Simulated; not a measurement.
# Calculated records

```
ZnCd2SnTe4, from a guessed structure to a relaxed one
1.0
    -3.32021    3.32021    6.31574
     3.32021   -3.32021    6.31574
     3.32021    3.32021   -6.31574
Te Sn Cd Zn
4 1 2 1
Direct
  0.65099 0.65099 0.55573
  0.09526 0.09526 0.44427
  0.34901 0.90474 0.00000
  0.90474 0.34901 0.00000
  0.50000 0.50000 0.00000
  0.25000 0.75000 0.50000
  0.75000 0.25000 0.50000
  0.00000 0.00000 0.00000
# method: DFT, PBEsol, plane-wave PAW, files of the set soft_1, scalar-relativistic, no spin, cell and ions relaxed at zero pressure; PAW set soft_1 (and 1 further level or step)
# program: unnamed code
# settings of one run: cutoff 420 eV, 6×6×6 k-mesh, Fermi-Dirac occupations, smearing width 0.05 eV, PAW set soft 1
# cost: 2 runs, 2.4 min in all on 4 threads of Intel Xeon Platinum 8259CL at 2.50GHz (Skylake/Cascade Lake), shared host (the runs of this entry)
# notes: Spin-orbit coupling is left out, which can matter for elements this heavy.
# space group, relaxed: I-42m
# conventional cell: a = 6.640, b = 6.640, c = 12.631 Å; α = 90.0°, β = 90.0°, γ = 90.0°
# volume per atom: 34.81 Å³ (guess 33.24)
```

[Logs are printed without paths, hosts, clocks, repeated set-up lines and the standing remarks that a program may print on its own settings, such as how far it seeks lower states.]

[Hosts, paths, dates, database ids (printed as entryN), source tags and the programs' standing remarks are cut or masked in the printed files.]
